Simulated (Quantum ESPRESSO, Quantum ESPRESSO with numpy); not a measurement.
# SiGe ([001] superlattice of 4 + 4 atomic layers, cell built by hand): band edges, effective masses and transport, part 3 of 3

How do electrons and holes move in SiGe ([001] superlattice of 4 + 4 atomic layers, cell built by hand)? Find the band edges, their curvature and the transport coefficients against doping.

Quantum ESPRESSO 7.5; DFT PBEsol, scalar-relativistic, plane waves, GBRV ultrasoft pseudopotentials.

So far. Step 6 (Bands along a path): On this path the gap is indirect, 0.26 eV, with the valence top at Γ and the conduction bottom at Z. The least direct gap is 0.34 eV. Step 9 (Effective masses): The refined gap is 0.257 eV, within a few meV of the value on the ground-state mesh.

The structure was built from a prototype and need not be the compound's stable phase.

### Step 10. Boltzmann transport at constant relaxation time (continued)

Mean of the diagonal. Table of Seebeck coefficient by p-type doping:

```
p-type doping (cm^-3)  300 K (μV/K)  600 K (μV/K)  900 K (μV/K)
               1.0e17           303          67.2          33.1
               1.0e18           435           114          42.3
               3.0e18           350           202          62.4
               1.0e19           252           311           126
               3.0e19             -           282           228
               1.0e20           118           204           237
               3.0e20            85           134           166
               1.0e21            26            53          77.5
```

Density of states against energy, zero at the valence-band maximum; read off at these points:

```
energy (eV)  density of states (states/eV/cell)
      -1.50                                4.25
      -1.42                                4.20
      -1.40                                3.92
      -1.30                                3.33
      -1.20                                3.13
      -1.10                                2.76
      -1.00                                1.92
      -0.90                                1.54
      -0.80                                1.44
      -0.70                                1.64
      -0.60                                1.53
      -0.50                                1.00
      -0.40                               0.732
      -0.30                               0.626
      -0.20                                0.56
      -0.10                                 0.2
       0.00                               0.017
       0.10                                   0
       0.20                                   0
       0.30                              0.0760
       0.40                               0.173
       0.50                               0.502
       0.60                                1.04
       0.70                                1.37
       0.80                                1.52
       0.90                                1.92
       1.00                                2.80
       1.04                                3.16
       1.10                                2.71
       1.20                                2.82
       1.30                                3.12
       1.40                                3.45
       1.50                                4.71
       1.60                                5.40
       1.64                                6.17
       1.70                                5.53
```

The hot, lightly doped rows show conduction by both carriers. Its onset is set by the gap, which a semilocal level does not get right.

Settings: bands on 12×12×6 points, 1263 star functions (5 a point), sums on 77×77×28; no shift of the gap.

The thermal density-of-states mass of electrons, 0.53 mₑ, agrees with 0.54 mₑ from the curvature and the valley count.

### Step 11. Summary of results

| Quantity | Value |
| --- | --- |
| gap | 0.257 eV, indirect |
| valence-band maximum | Γ |
| conduction-band minimum | Z |
| electron masses (mₑ) | 0.143, 0.272, 4.06 |
| hole masses along [100], from the top branch down (mₑ) | 2.11, 0.0626, 0.257 |
| hole masses along [001], from the top branch down (mₑ) | 0.238, 0.238, 0.0844 |
| Seebeck coefficient at 300 K, n-type 1e19 cm⁻³ (x, y, z) | -222, -223, -236 µV/K |
| Seebeck coefficient at 300 K, p-type 1e19 cm⁻³ (x, y, z) | 283, 254, 219 µV/K |

What this shows: SiGe ([001] superlattice of 4 + 4 atomic layers, cell built by hand) has an indirect gap of 0.26 eV at this level, from Γ to Z, with conductivity masses of 0.28 mₑ (from the curvature) for electrons and 0.34 mₑ (thermal average) for holes. The conduction valley is strongly anisotropic: its heaviest mass is 28 times its lightest. A second conduction valley lies only 0.162 eV higher and fills at high doping or temperature. At 1e20 cm⁻³ and 300 K the power factor over τ is larger for holes, by a factor of 1.3; equal relaxation times are assumed, which favours heavy bands. At low doping and high temperature, carriers excited across this gap cut the Seebeck coefficient and raise the Lorenz number. Semilocal functionals usually give gaps that are too small, and light masses that are too light along with them. Spin–orbit coupling is left out, which can shift and split bands of the heavier elements. Principal masses come from a fit over all directions and scatter against single directions by up to about 15 % where the bands are not parabolic. The cell was built by hand with ideal stacking and relaxed free-standing, without a substrate.

Measured cost of this study's runs, whether or not they are used above (Quantum ESPRESSO's pw.x, PBEsol, SiGe, 8 atoms, cutoff 45 Ry), all on 4 MPI ranks of Intel Xeon Platinum 8259CL at 2.50GHz (Skylake/Cascade Lake), shared host:

| run | k-mesh | dense mesh | runs | wall time |
| --- | --- | --- | --- | --- |
| SCF | 6×6×2 | – | 1 | 47 s |
| cell relaxation | 8×8×4 | – | 1 | 18 min |
| SCF | 8×8×4 | – | 1 | 2.1 min |
| states at fixed density | 12×12×6 | 12×12×6 | 1 | 2.7 min |
| bands at fixed density | – | – | 4 | 18 s to 2.9 min each |

Each time is that of one step. Some steps read the files of earlier runs, which need not all be listed here.

[Launcher and loader lines and one remark on files are left out of these logs.]

[Logs are printed without paths, hosts, clocks, repeated set-up lines and the standing remarks that a program may print on its own settings, such as how far it seeks lower states.]

[Hosts, paths, dates, database ids (printed as entryN), source tags and the programs' standing remarks are cut or masked in the printed files.]
